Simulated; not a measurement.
The crystal is SiC (honeycomb monolayer).

The cell holds 2 atoms: 1 Si and 1 C. Its edges and angles: a = 3.097 Å, b = 3.097 Å, c = 23.200 Å, α = 90.0°, β = 90.0°, γ = 120.0°. Vacuum lies along c.

```xyz
2
Lattice="3.0966 0.0000 0.0000 -1.5483 2.6817 0.0000 0.0000 0.0000 23.2000" Properties=species:S:1:pos:R:3
Si    0.0000    1.7878   11.6000
C     1.5483    0.8939   11.6000
```

The structure was relaxed with PBE. The runs that relaxed it are not among those shown. PAW set soft_2, made with PBE.

Gaps computed with an electronic-structure code without a self-energy: PBE 2.54 eV, HSE06 3.34 eV and PBE0 4.04 eV.

**Question.** Estimate the G0W0@PBE gap with 9×9×1 mesh, 504 empty bands, screening to 110 eV, default PAW files.

About 4.02 eV: on its mesh the run moves the gap from 2.56 eV by +1.47 eV, and the mesh misses the edges by 0.01 eV. Among the scalar-relativistic levels given, PBE0 is nearest (+0.02 eV). Bands and cutoff are finite, so the gap is not at the basis limit. The miss can reach some tenths of an eV and take either sign; the mesh is an error of its own. The mesh in the plane is coarse for a sheet; gap and any exciton binding can still move on denser ones.

Wall times in the study that this comes from, which may hold more runs than are used here (SiC, 2 atoms, k-mesh 9×9×1, cutoff 420 eV), all on 1 × NVIDIA H100 80GB HBM3 (shared by up to 3 runs) with 3 threads of AMD EPYC 7R13 (Zen 3), shared host:

| run | level | empty bands | screening cutoff | frequencies | wall time |
| --- | --- | --- | --- | --- | --- |
| SCF and bands | PBE | – | – | – | 3.4 s |
| G0W0 | PBE | 504 | 110 eV | contour deformation | 23 s |
| SCF and bands | HSE06 | – | – | – | 8.7 s |
| SCF and bands | PBE0 | – | – | – | 8.3 s |

[Paths, hosts, dates, memory and timing lines, banners, echoed tables and standing remarks are left out of the program output.]

[Logs are printed without paths, hosts, clocks, repeated set-up lines and the standing remarks that a program may print on its own settings, such as how far it seeks lower states.]

[Runs of the session that timed out or met a known fault of the program may be left out.]

[Cells called generated may have been cut or substituted from an entry of the Crystallography Open Database or the Materials Project.]

[Hosts, paths, dates, database ids (printed as entryN), source tags and the programs' standing remarks are cut or masked in the printed files.]
